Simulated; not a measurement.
# Tunnelling across a broken Te chain: predicting one gap

How it was computed: unnamed code, plane waves with PAW datasets at the program's default cutoffs, Fermi-Dirac smearing of 0.05 eV, chains in boxes 7.5 Å wide or more, moments seeded when the perfect chain is relaxed. PBE, no spin-orbit coupling; one bond is opened by s Å beyond its relaxed length, the other atoms of a straight cell of 12 kept, without spin, and the conductance taken at 300 K.

| run | G (G₀) | largest error term (%) | s | ln G |
| --- | --- | --- | --- | --- |
| +1.2 Å | 0.9434 | 12 | 1.2 | −0.05825 |
| +1.8 Å | 0.2365 | 17 | 1.8 | −1.442 |
| +2.5 Å | 0.04058 | 19 | 2.5 | −3.205 |
| +4.2 Å | 0.0005541 | 23 | 4.2 | −7.498 |

One run is withheld: run = +3.3 Å, with s = 3.3. Fit a straight line ln G = a + b × s to the 4 rows shown and predict it.

**Fit.** The means are 2.425 for s and −3.051 for ln G. The sum of products of deviations is −12.58 and the sum of squares in s is 5.048, so b = −12.58 / 5.048 = −2.492 and a = −3.051 − (−2.492) × 2.425 = 2.992. The residuals' standard deviation, with 2 degrees of freedom, is σ = 0.063.

**Prediction.** ln G = 2.992 + (−2.492) × 3.3 = −5.231, that is 0.00535 G₀. The run gave 0.00536 G₀ (ln G = −5.228), so the prediction less the run is −0.0031. The standard error of a prediction there, σ√(1 + 1/4 + (3.3 − 2.425)²/5.048), is 0.075, and the miss is 0.041 times that, for a point between the fitted rows. With so few rows σ is itself uncertain.

**Limits.** Between neighbouring runs the slope of ln G lies between −2.53 and −2.31 per Å, so one exponential is an approximation. Error terms (up to 23 %, withheld run included) bound how much a small miss can mean. Broken ends may want a moment where none was allowed. No image potential, spin-orbit coupling or relaxation; a bent or dimerised chain may be lower in energy. Series of this kind are told only where this holds: one magnetic state in all runs, error terms under 60 %, and the runs' own leads conduct as the perfect chain does. 36 of 42 did.

Wall times in the study that this comes from, which may hold more runs than are used here (SCF, transmission and DOS, PBE, Te, 12 atoms, k-mesh 1×1×4, cutoff 420 eV): 5 runs, 35 to 38 s each, on 4 threads of Arm Neoverse V2, shared host.
